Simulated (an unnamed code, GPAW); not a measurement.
## Screening of a field by Na/Al(100)

Aim: the dipole that a field along the normal induces in Na/Al(100).

Calculated with GPAW 26.7.0 and the unnamed code; unnamed-code plane waves; slab in vacuum with a dipole correction, relaxation; PAW set soft_1, in the first sound run; inputs show where later runs differ.

**1. Starting point**

The cell holds 18 atoms: 16 Al and 2 Na. Its edges and angles: a = 5.728 Å, b = 5.728 Å, c = 26.307 Å, α = 90.0°, β = 90.0°, γ = 90.0°. Vacuum lies along c.

**2. Relaxing the atoms**

The atoms are relaxed first, since the surface dipole, and with it the work function, follows the positions of the outer layers. The lowest 8 atoms are held at bulk positions and keep their forces.

input.yaml reads:

```yaml
crystal:
  lattice:
    - [5.7275649276, 0.0, 0.0]
    - [0.0, 5.7275649276, 0.0]
    - [0.0, 0.0, 26.3067162118]
  atoms:
    - { symbol: Al, position: [0.25, 0.25, 0.3421179568] }
    - { symbol: Al, position: [0.0, 0.0, 0.4190944971] }
    - { symbol: Al, position: [0.25, 0.25, 0.4960710373] }
    - { symbol: Al, position: [0.0, 0.0, 0.5730475776] }
    - { symbol: Al, position: [0.25, 0.75, 0.3421179568] }
    - { symbol: Al, position: [0.0, 0.5, 0.4190944971] }
    - { symbol: Al, position: [0.25, 0.75, 0.4960710373] }
    - { symbol: Al, position: [0.0, 0.5, 0.5730475776] }
    - { symbol: Al, position: [0.75, 0.25, 0.3421179568] }
    - { symbol: Al, position: [0.5, 0.0, 0.4190944971] }
    - { symbol: Al, position: [0.75, 0.25, 0.4960710373] }
    - { symbol: Al, position: [0.5, 0.0, 0.5730475776] }
    - { symbol: Al, position: [0.75, 0.75, 0.3421179568] }
    - { symbol: Al, position: [0.5, 0.5, 0.4190944971] }
    - { symbol: Al, position: [0.75, 0.75, 0.4960710373] }
    - { symbol: Al, position: [0.5, 0.5, 0.5730475776] }
    - { symbol: Na, position: [0.25, 0.25, 0.6578820432] }
    - { symbol: Na, position: [0.75, 0.75, 0.6578820432] }
kpoints:
  mp_grid: { grid: [6, 6, 1] }
hamiltonian:
  xc: pbe
  pseudopotentials: { kind: paw, paw: { folder: soft_1 } }
scf:
  occupations: { method: fermi_dirac, width: 0.1 }
efield:
  axis: 3
  dipole_correction: true
  ramp_width: 0.05
relax:
  f_tol: 0.02
  max_steps: 60
  constraints: [{ sites: [0, 1, 4, 5, 8, 9, 12, 13] }]
output:
  write_potential: true
  write_density: true
  volumetric_format: npy
```

The run is started by

```sh
dft run input.yaml --threads 4 --pin off --max-ram 8192MiB --backend cpu --events-out ev --progress --plain --runs-dir out
```

Numbers of over 12 decimals in the logs are rounded to 6 here.

What it wrote:

```text
Engine: dft, aarch64-unknown-linux-gnu
Pseudopotentials: kind: paw
Pseudopotential: Al, paw, valence charge 3, recommended cutoff 420 eV (normal), soft_1/Al.paw
Pseudopotential: Na, paw, valence charge 9, recommended cutoff 420 eV (normal), soft_1/Na.paw
Functional definition: PBE
  parameter kappa = 0.804
  parameter beta = 0.066725
  exchange = pbe_x(kappa = kappa, mu = beta*pi^2/3)
  correlation = pbe_c(beta = beta)
Crystal: 18 atoms, lattice volume = 862.992 Å³
Basis set: ecut = 420 eV, 16891 PW (Γ), exchange–correlation on 80×80×360 points (8 copies of the dense FFT grid, shifted against one another)
Bands: 51, of which v1, the nominal top of the filled ones, is band 33 counted from 1 (32 counted from 0)
Symmetry: 16 space group operations
Space group: P4mm (ITA 99), of the structure as read, at distance tolerance 9.5e-5 Å
k-points: 10 of 36
Non-local potential: Al, projectors of the file, l = 0: 2, l = 1: 2, l = 2: 1
Non-local potential: Na, projectors of the file, l = 0: 3, l = 1: 2, l = 2: 1
PAW form: soft (Blöchl's): semilocal exchange-correlation on the pseudo side does not see the compensation charge
PAW one-centre angular grid: Al, 110 points (default); XC on 64 Gauss nodes
PAW one-centre angular grid: Na, 110 points (default); XC on 64 Gauss nodes
Initial density: superposition of atomic densities (neutral atoms: chi_scale 0, normalization atom)
Initial wavefunctions: pseudopotential atomic-orbital guess
Functional: x = pbe(κ = 0.804, μ = 0.219515), c = pbe(β = 0.066725)
SCF iter   1: F=—  HF=-11573.827143 eV  |F-HF|=—  |Δ(HF+E_count)|=         —  Δρ=1.53e-2  dr2=2.71e1  ethr=3.10e-3  p=-0.000 e·Å  D=-7.13e-8 V/Å  ΔV_dip=0.00 eV  dr2_dipole=1.12e0  V_vac-E_F(+/−)=6.38/6.38 eV  ⟨swp⟩=8.5  Hψ=2790  notcnv=0  defer=1
efield: sawtooth ramp at fractional position 0.9750 (placed from the atoms, in the widest stretch of the axis that holds none; the zero of the levels goes with the place), width 0.0500; the density the first Hamiltonian is built on has a dipole p = -0.000 e·Å; the dipole correction subtracts the counter field D = -7.13e-8 V/Å, which shifts the + side's vacuum level by +0.00 eV against the − side's; the planar-averaged density in the ramp window peaks in size at 1.1e-6 e/Å³
preconditioner: auto → LDOS  [metal: Δε(μ)=0.019 eV  Ē_g=6.419 eV  σ=0.100 eV  W_gap=0.05  n_scr=86 (ndim 8)  ℏωp=8.9 eV  f_vac=0.497  D(μ)=7.25/eV (n_scr^D=30)  β→1.0]
SCF iter   2: F=—  HF=-11580.647584 eV  |F-HF|=—  |Δ(HF+E_count)|=    6.82e0  Δρ=2.09e-2  dr2=3.93e2  ethr=3.10e-3  p=1.311 e·Å  D=2.75e-1 V/Å  ΔV_dip=-7.23 eV  dr2_dipole=3.61e2  V_vac-E_F(+/−)=-2.06/5.17 eV  ⟨swp⟩=19.6  Hψ=6857  notcnv=0  defer=10  recentre
SCF iter   3: F=—  HF=-11572.257808 eV  |F-HF|=—  |Δ(HF+E_count)|=    8.39e0  Δρ=1.11e-2  dr2=1.67e1  ethr=3.10e-3  p=0.044 e·Å  D=9.31e-3 V/Å  ΔV_dip=-0.24 eV  dr2_dipole=1.36e0  V_vac-E_F(+/−)=5.77/6.00 eV  ⟨swp⟩=14.7  Hψ=3956  notcnv=0  defer=1
SCF iter   4: F=—  HF=-11570.606051 eV  |F-HF|=—  |Δ(HF+E_count)|=    1.65e0  Δρ=5.78e-3  dr2=6.07e0  ethr=3.10e-3  p=-0.249 e·Å  D=-5.22e-2 V/Å  ΔV_dip=1.37 eV  dr2_dipole=1.25e0  V_vac-E_F(+/−)=6.54/5.18 eV  ⟨swp⟩=5.4  Hψ=1101  notcnv=0  defer=9
SCF iter   5: F=—  HF=-11569.831067 eV  |F-HF|=—  |Δ(HF+E_count)|=   7.75e-1  Δρ=1.13e-3  dr2=3.28e-1  ethr=3.10e-3  p=-0.331 e·Å  D=-6.95e-2 V/Å  ΔV_dip=1.83 eV  dr2_dipole=1.65e-1  V_vac-E_F(+/−)=6.17/4.38 eV  ⟨swp⟩=6.0  Hψ=1128  notcnv=0  defer=9
SCF iter   6: F=—  HF=-11569.693501 eV  |F-HF|=—  |Δ(HF+E_count)|=   1.38e-1  Δρ=9.08e-4  dr2=4.55e-1  ethr=4.96e-4  p=-0.006 e·Å  D=-1.22e-3 V/Å  ΔV_dip=0.03 eV  dr2_dipole=3.52e-1  V_vac-E_F(+/−)=4.47/4.45 eV  ⟨swp⟩=6.6  Hψ=1346  notcnv=0  defer=12
SCF iter   7: F=—  HF=-11569.628096 eV  |F-HF|=—  |Δ(HF+E_count)|=   6.54e-2  Δρ=2.60e-4  dr2=4.98e-2  ethr=4.96e-4  p=0.137 e·Å  D=2.88e-2 V/Å  ΔV_dip=-0.76 eV  dr2_dipole=3.70e-2  V_vac-E_F(+/−)=3.59/4.36 eV  ⟨swp⟩=5.7  Hψ=1000  notcnv=0  defer=8
SCF iter   8: F=—  HF=-11569.621542 eV  |F-HF|=—  |Δ(HF+E_count)|=   6.55e-3  Δρ=1.71e-4  dr2=1.66e-2  ethr=7.54e-5  p=0.183 e·Å  D=3.84e-2 V/Å  ΔV_dip=-1.01 eV  dr2_dipole=1.31e-2  V_vac-E_F(+/−)=3.33/4.34 eV  ⟨swp⟩=2.3  Hψ=638  notcnv=0  defer=7
SCF iter   9: F=—  HF=-11569.619663 eV  |F-HF|=—  |Δ(HF+E_count)|=   1.88e-3  Δρ=1.72e-4  dr2=8.43e-3  ethr=2.51e-5  p=0.333 e·Å  D=6.99e-2 V/Å  ΔV_dip=-1.84 eV  dr2_dipole=2.67e-3  V_vac-E_F(+/−)=2.48/4.32 eV  ⟨swp⟩=3.2  Hψ=901  notcnv=0  defer=7
SCF iter  10: F=—  HF=-11569.619258 eV  |F-HF|=—  |Δ(HF+E_count)|=   4.05e-4  Δρ=3.34e-5  dr2=3.33e-4  ethr=1.28e-5  p=0.324 e·Å  D=6.80e-2 V/Å  ΔV_dip=-1.79 eV  dr2_dipole=2.37e-4  V_vac-E_F(+/−)=2.52/4.31 eV  ⟨swp⟩=2.4  Hψ=642  notcnv=0  defer=7
SCF iter  11: F=-11569.619234 eV  HF=-11569.619236 eV  |F-HF|=1.78e-6  |Δ(HF+E_count)|=   2.29e-5  Δρ=9.60e-6  dr2=4.78e-6  ethr=1.52e-8  p=0.317 e·Å  D=6.66e-2 V/Å  ΔV_dip=-1.75 eV  dr2_dipole=1.32e-7  V_vac-E_F(+/−)=2.56/4.31 eV  ⟨swp⟩=13.8  Hψ=4954  notcnv=0
SCF 1 converged in 11 iterations: F = -11569.619234 eV  dr2 = 4.78e-6
  Residual-converged pass: ⟨swp⟩=1.1  Hψ=551  notcnv=0  max |occ|·‖R‖ = 7.0e-9 eV (tolerance 1.0e-8 eV)  dr2=4.78e-6  dr2_onsite=2.51e-8  max |Δocc| = 1.3e-11
  greatest PAW one-centre occupation: 0.999 electrons in one spin orbital (limit 2), on the Na atom at site 17 (counted from 0), in its partial waves of l = 0
relax step   1: F+E_penalty+E_count = -11569.61923373 eV  Δ(F+E_penalty+E_count) = +0.000e0 eV  max|allowed force component| = 5.211e-1 eV/Å  Δτ_max = 0.0000 Å  (11 SCF iters, dr2 threshold 1.00e-5 eV, accepted)
Initial density: handed on by an earlier stage of this run
Initial wavefunctions: those handed on with the density
iter 1 solved again at ethr=8.08e-5 eV; its pass at ethr=3.10e-3 eV (dr2=5.33e-2 eV) is discarded
SCF iter   1: F=—  HF=-11569.716914 eV  |F-HF|=—  |Δ(HF+E_count)|=         —  Δρ=7.64e-4  dr2=4.96e-2  ethr=8.08e-5  p=0.317 e·Å  D=6.66e-2 V/Å  ΔV_dip=-1.75 eV  dr2_dipole=1.77e-4  V_vac-E_F(+/−)=2.56/4.31 eV  ⟨swp⟩=2.4  Hψ=1862  notcnv=0  defer=7
efield: sawtooth ramp at fractional position 0.9750 (handed on by an earlier solve), width 0.0500; the density the first Hamiltonian is built on has a dipole p = 0.317 e·Å; the dipole correction subtracts the counter field D = 6.66e-2 V/Å, which shifts the + side's vacuum level by -1.75 eV against the − side's; the planar-averaged density in the ramp window peaks in size at 2.5e-6 e/Å³
[...]
preconditioner: auto → LDOS  [metal: Δε(μ)=0.029 eV  Ē_g=5.897 eV  σ=0.100 eV  W_gap=0.07  n_scr=86 (ndim 8)  ℏωp=8.9 eV  f_vac=0.499  D(μ)=8.92/eV (n_scr^D=38)  β→1.0]
SCF iter   2: F=—  HF=-11569.748952 eV  |F-HF|=—  |Δ(HF+E_count)|=   6.94e-3  Δρ=2.55e-4  dr2=1.05e-2  ethr=1.07e-4  p=0.292 e·Å  D=6.12e-2 V/Å  ΔV_dip=-1.61 eV  dr2_dipole=5.43e-3  V_vac-E_F(+/−)=2.71/4.32 eV  ⟨swp⟩=1.6  Hψ=633  notcnv=0  defer=6
SCF iter   3: F=—  HF=-11569.748783 eV  |F-HF|=—  |Δ(HF+E_count)|=   1.70e-4  Δρ=1.17e-4  dr2=3.06e-4  ethr=1.59e-5  p=0.287 e·Å  D=6.02e-2 V/Å  ΔV_dip=-1.58 eV  dr2_dipole=5.37e-5  V_vac-E_F(+/−)=2.73/4.32 eV  ⟨swp⟩=1.9  Hψ=679  notcnv=0  defer=6
SCF iter   4: F=—  HF=-11569.748607 eV  |F-HF|=—  |Δ(HF+E_count)|=   1.76e-4  Δρ=5.31e-5  dr2=7.37e-5  ethr=4.63e-7  p=0.286 e·Å  D=6.00e-2 V/Å  ΔV_dip=-1.58 eV  dr2_dipole=7.39e-7  V_vac-E_F(+/−)=2.74/4.32 eV  ⟨swp⟩=2.3  Hψ=924  notcnv=0  defer=6
SCF iter   5: F=-11569.748600 eV  HF=-11569.748600 eV  |F-HF|=6.32e-7  |Δ(HF+E_count)|=   7.15e-6  Δρ=5.72e-6  dr2=5.17e-7  ethr=6.39e-9  p=0.286 e·Å  D=6.00e-2 V/Å  ΔV_dip=-1.58 eV  dr2_dipole=2.25e-10  V_vac-E_F(+/−)=2.74/4.32 eV  ⟨swp⟩=11.8  Hψ=4563  notcnv=0
SCF 3 converged in 5 iterations: F = -11569.748600 eV  dr2 = 5.17e-7
relax step   3: F+E_penalty+E_count = -11569.74860024 eV  Δ(F+E_penalty+E_count) = -3.805e-2 eV  max|allowed force component| = 7.532e-3 eV/Å  Δτ_max = 0.1519 Å  (5 SCF iters, dr2 threshold 4.22e-6 eV, accepted)
iter 1 solved again at ethr=6.75e-10 eV; its pass at ethr=3.10e-3 eV (dr2=4.45e-7 eV) is discarded
SCF iter   1: F=—  HF=-11569.748686 eV  |F-HF|=—  |Δ(HF+E_count)|=         —  Δρ=5.79e-6  dr2=4.50e-7  ethr=6.75e-10  p=0.286 e·Å  D=6.00e-2 V/Å  ΔV_dip=-1.58 eV  dr2_dipole=9.39e-10  V_vac-E_F(+/−)=2.74/4.32 eV  ⟨swp⟩=1.0  Hψ=1260  notcnv=0  defer=6
efield: sawtooth ramp at fractional position 0.9750 (handed on by an earlier solve), width 0.0500; the density the first Hamiltonian is built on has a dipole p = 0.286 e·Å; the dipole correction subtracts the counter field D = 6.00e-2 V/Å, which shifts the + side's vacuum level by -1.58 eV against the − side's; the planar-averaged density in the ramp window peaks in size at 2.8e-6 e/Å³
preconditioner: auto → LDOS  [metal: Δε(μ)=0.013 eV  Ē_g=5.903 eV  σ=0.100 eV  W_gap=0.03  n_scr=86 (ndim 8)  ℏωp=8.9 eV  f_vac=0.499  D(μ)=8.76/eV (n_scr^D=38)  β→1.0]
SCF iter   2: F=—  HF=-11569.748600 eV  |F-HF|=—  |Δ(HF+E_count)|=   8.55e-5  Δρ=2.96e-6  dr2=1.26e-7  ethr=6.75e-10  p=0.286 e·Å  D=6.00e-2 V/Å  ΔV_dip=-1.58 eV  dr2_dipole=2.93e-10  V_vac-E_F(+/−)=2.74/4.32 eV  ⟨swp⟩=2.7  Hψ=885  notcnv=0  defer=6
SCF iter   3: F=-11569.748600 eV  HF=-11569.748600 eV  |F-HF|=7.87e-9  |Δ(HF+E_count)|=   9.36e-8  Δρ=1.70e-6  dr2=3.68e-8  ethr=1.52e-10  p=0.286 e·Å  D=6.00e-2 V/Å  ΔV_dip=-1.58 eV  dr2_dipole=1.27e-10  V_vac-E_F(+/−)=2.74/4.32 eV  ⟨swp⟩=10.8  Hψ=3415  notcnv=0
SCF 4 converged in 3 iterations: F = -11569.748600 eV  dr2 = 3.68e-8
relax step   4: F+E_penalty+E_count = -11569.74860047 eV  Δ(F+E_penalty+E_count) = -2.252e-7 eV  max|allowed force component| = 7.626e-3 eV/Å  Δτ_max = 0.0000 Å  (3 SCF iters, accepted)
NSCF: frozen V_eff on 10 k-points
the band table was solved once a step of the walk had ended and its energy, with any forces and stress, was formed, with the checks that follow a solve (3354 applications of the Hamiltonian). They found nothing against the state; the energy, forces and stress were not computed again (output.eigenvalues in the input reference)
SCF converged after 3 iterations
Free energy (F): -11569.748600 eV
Harris-Foulkes:  -11569.748600 eV  (|F-HF|=7.87e-9)
Internal energy: -11569.468586 eV  (E = F + TS)
E sigma→0 (E₀):  -11569.608593 eV
Entropy (-TS):   -0.280014 eV (-15.556 meV/atom)
Fermi energy:    0.461045 eV
Dipole field:    D = 0.060036 V/Å  (p = 0.286321 e·Å, saw-weighted, corrected)
Work function:   Φ+ = 2.7375 eV   Φ− = 4.3169 eV
Levels:          The Fermi level and band energies are counted from a zero that moves with the ramp; work functions are not
--- Per-component energies (eV) ---
  E_band       = -682.135495
  E_kinetic    = 568.100975
  E_local      = -21116.561562  (includes V_loc(G=0)·N_el)
  E_nonlocal   = 718.011627
  E_hartree    = 9974.653295
  E_xc         = -665.234998
  E_vxc        = -546.080972  (∫ρ·V_xc dr)
  E_paw        = -8096.771598  (= ΣΔE_a)
  E_vpaw       = -253.402452  (= ΣTr[D̂ρ^β])
  E_aug_tail   = -0.000002  (compensation charges beyond the density's cutoff)
  E_efield     = 0.008595  (sawtooth field / dipole correction)
  E_vefield    = -1.501895  (∫n·V_field dr)
  E_ewald      = 7048.325082
  E_smearing   = -0.280014  (= −TS)
  E_closure    = -0.000000  (closes the sum)
  Σ components = -11569.748600   (vs F -11569.748600, Δ=0.00e0)
--- Forces (eV/Å), atoms counted from 1 ---
  atom   1  Al     0.00000000     0.00000000    -0.08499064
  atom   2  Al     0.00000000    -0.00000000     0.07284546
  atom   3  Al     0.00000000     0.00000000     0.00168487
  atom   4  Al     0.00000000    -0.00000000     0.00336758
  atom   5  Al    -0.00000000     0.00000000    -0.08062606
  atom   6  Al     0.00000000     0.00000000     0.07284546
  atom   7  Al    -0.00000000     0.00000000     0.00389500
  atom   8  Al     0.00000000     0.00000000     0.00336758
  atom   9  Al     0.00000000     0.00000000    -0.08062606
  atom  10  Al    -0.00000000     0.00000000     0.07284546
  atom  11  Al     0.00000000     0.00000000     0.00389500
  atom  12  Al     0.00000000     0.00000000     0.00336758
  atom  13  Al     0.00000000    -0.00000000    -0.08499064
  atom  14  Al     0.00000000    -0.00000000     0.07284546
  atom  15  Al     0.00000000     0.00000000     0.00168487
  atom  16  Al     0.00000000    -0.00000000     0.00336758
  atom  17  Na    -0.00000000    -0.00000000     0.00762564
  atom  18  Na    -0.00000000     0.00000000     0.00762564
  max |Σ_I F_I| component: 2.98e-5 eV/Å
--- Band table (eV; the first three rows and the last of 10) ---
  k-point 0: bands = [... 29 lower, -0.6860, -0.6794, -0.0140, 0.1641, 0.1641, 0.2883, 0.4215, 0.7013, ... 14 higher]
  k-point 1: bands = [... 29 lower, -0.6261, 0.1104, 0.2796, 0.3460, 0.3543, 0.4523, 0.4727, 0.4895, ... 14 higher]
  k-point 2: bands = [... 29 lower, -0.5352, -0.4824, -0.0192, 0.4817, 0.6245, 0.8082, 0.9763, 1.7507, ... 14 higher]
  k-point 9: bands = [... 29 lower, 0.1683, 0.1951, 0.1951, 1.2939, 1.2939, 1.3150, 1.3150, 1.4735, ... 14 higher]
--- Relaxed structure (4 steps of the walk, 4 accepted, 0 SCFs on fresh bases) ---
  F+E_penalty+E_count = -11569.74860047 eV   max|allowed force component| = 7.626e-3 eV/Å
  atoms:
    - { symbol: Al, position: [0.25, 0.25, 0.3421179568] }
    - { symbol: Al, position: [0.0, 0.0, 0.419094] }
    - { symbol: Al, position: [0.25, 0.25, 0.495478] }
    - { symbol: Al, position: [0, 0, 0.572352] }
    - { symbol: Al, position: [0.25, 0.75, 0.3421179568] }
    - { symbol: Al, position: [0.0, 0.5, 0.419094] }
    - { symbol: Al, position: [0.25, 0.75, 0.495637] }
    - { symbol: Al, position: [0, 0.5, 0.572352] }
    - { symbol: Al, position: [0.75, 0.25, 0.3421179568] }
    - { symbol: Al, position: [0.5, 0.0, 0.419094] }
    - { symbol: Al, position: [0.75, 0.25, 0.495637] }
    - { symbol: Al, position: [0.5, 0, 0.572352] }
    - { symbol: Al, position: [0.75, 0.75, 0.3421179568] }
    - { symbol: Al, position: [0.5, 0.5, 0.419094] }
    - { symbol: Al, position: [0.75, 0.75, 0.495478] }
    - { symbol: Al, position: [0.5, 0.5, 0.572352] }
    - { symbol: Na, position: [0.25, 0.25, 0.667355] }
    - { symbol: Na, position: [0.75, 0.75, 0.667355] }
```

The job ended after 46 s (4 threads of Arm Neoverse V2, shared host; peak memory 1.4 GiB; 2.6 min of CPU time).

Relaxation path:

```csv
step,energy less that of the first step (eV),largest force component (eV/Å)
1,0.0000,0.5211
2,-0.0913,0.2597
3,-0.1294,0.0075
4,-0.1294,0.0076
```

The run keeps the 16 symmetry operations that it works with, so distortions that break them were not tested.

The atoms that moved most (Å):

```csv
atom,dx,dy,dz,length
Na18,0.000,0.000,0.249,0.249
Na17,0.000,0.000,0.249,0.249
Al4,0.000,0.000,-0.018,0.018
Al8,0.000,0.000,-0.018,0.018
Al16,0.000,0.000,-0.018,0.018
Al12,0.000,0.000,-0.018,0.018
Al3,0.000,0.000,-0.016,0.016
Al15,0.000,0.000,-0.016,0.016
```

Numbers from this step:

- free energy: -11569.7486 eV
- smearing term TS: 0.2800 eV
- symmetry operations: 16
- upper work function: 2.738 eV
- lower work function: 4.317 eV
- dipole along the normal: 0.2863 e·Å
- dipole field: 0.06004 V/Å
- vacuum level above: 3.199 eV
- vacuum level below: 4.778 eV

The electrostatic potential energy of an electron (with the applied field's), less the Fermi level, planar mean oscillates, so the rows of the table below give means over windows of 1 Å about each position, cut where the curve ends. Its maxima inside the range that stand out by 2 % of the span (Å: eV): 2.8: 4.32, 9.1: -4.31, 10.1: -2.14, 11.0: -4.41, 12.0: -2.10, 13.0: -4.39, 14.0: -2.04, 15.1: -4.32, 16.5: 1.78. Its minima: 8.6: -4.80, 9.4: -5.02, 10.7: -5.07, 11.4: -5.07, 12.7: -5.03, 13.4: -5.09, 14.6: -5.02, 15.3: -4.82, 17.5: -4.85.

The electrostatic potential energy of an electron (with the applied field's), less the Fermi level, planar mean by z; means over each step:

| z (Å) | electrostatic potential energy of an electron (with the applied field's), less the Fermi level, planar mean (eV) |
| --- | --- |
| 0 | 3.83 |
| 1 | 4.30 |
| 2 | 4.32 |
| 3 | 4.32 |
| 4 | 4.32 |
| 5 | 4.31 |
| 6 | 4.28 |
| 7 | 3.88 |
| 8 | -0.0276 |
| 9 | -4.63 |
| 10 | -3.35 |
| 11 | -4.77 |
| 12 | -3.40 |
| 13 | -4.77 |
| 14 | -3.39 |
| 15 | -4.69 |
| 16 | -0.836 |
| 17 | -0.698 |
| 18 | -2.00 |
| 19 | 1.68 |
| 20 | 2.48 |
| 21 | 2.68 |
| 22 | 2.73 |
| 23 | 2.74 |
| 24 | 2.74 |
| 25 | 2.74 |
| 26 | 2.98 |

The valence density, planar mean by z:

z (Å), valence density, planar mean (e/Å³) and a bar:
```
      4.5      0.000 
      5.0      0.000 
      5.5      0.000 
      6.0      0.001 
      6.5      0.003 
      7.0      0.012 
      7.5      0.036 ##
      8.0      0.091 ####
      8.5      0.144 ######
      9.0      0.162 #######
      9.5      0.180 ########
     10.0      0.193 ########
     10.5      0.183 ########
     11.0      0.165 #######
     11.5      0.180 ########
     12.0      0.198 ########
     12.5      0.185 ########
     13.0      0.164 #######
     13.5      0.179 ########
     14.0      0.196 ########
     14.5      0.184 ########
     15.0      0.162 #######
     15.5      0.151 ######
     16.0      0.117 #####
     16.5      0.068 ###
     17.0      0.125 #####
     17.5      0.701 ##############################
     18.0      0.201 #########
     18.5      0.019 #
     19.0      0.008 
     19.5      0.005 
     20.0      0.003 
     20.5      0.001 
     21.0      0.001 
     21.5      0.000 
     22.0      0.000 
     22.5      0.000
```

The relaxation lowered the energy of the cell by 0.129 eV.

(Continued in part 2 of 3.)

[Logs are printed without paths, hosts, clocks, repeated set-up lines and the standing remarks that a program may print on its own settings, such as how far it seeks lower states.]

[Hosts, paths, dates, database ids (printed as entryN), source tags and the programs' standing remarks are cut or masked in the printed files.]
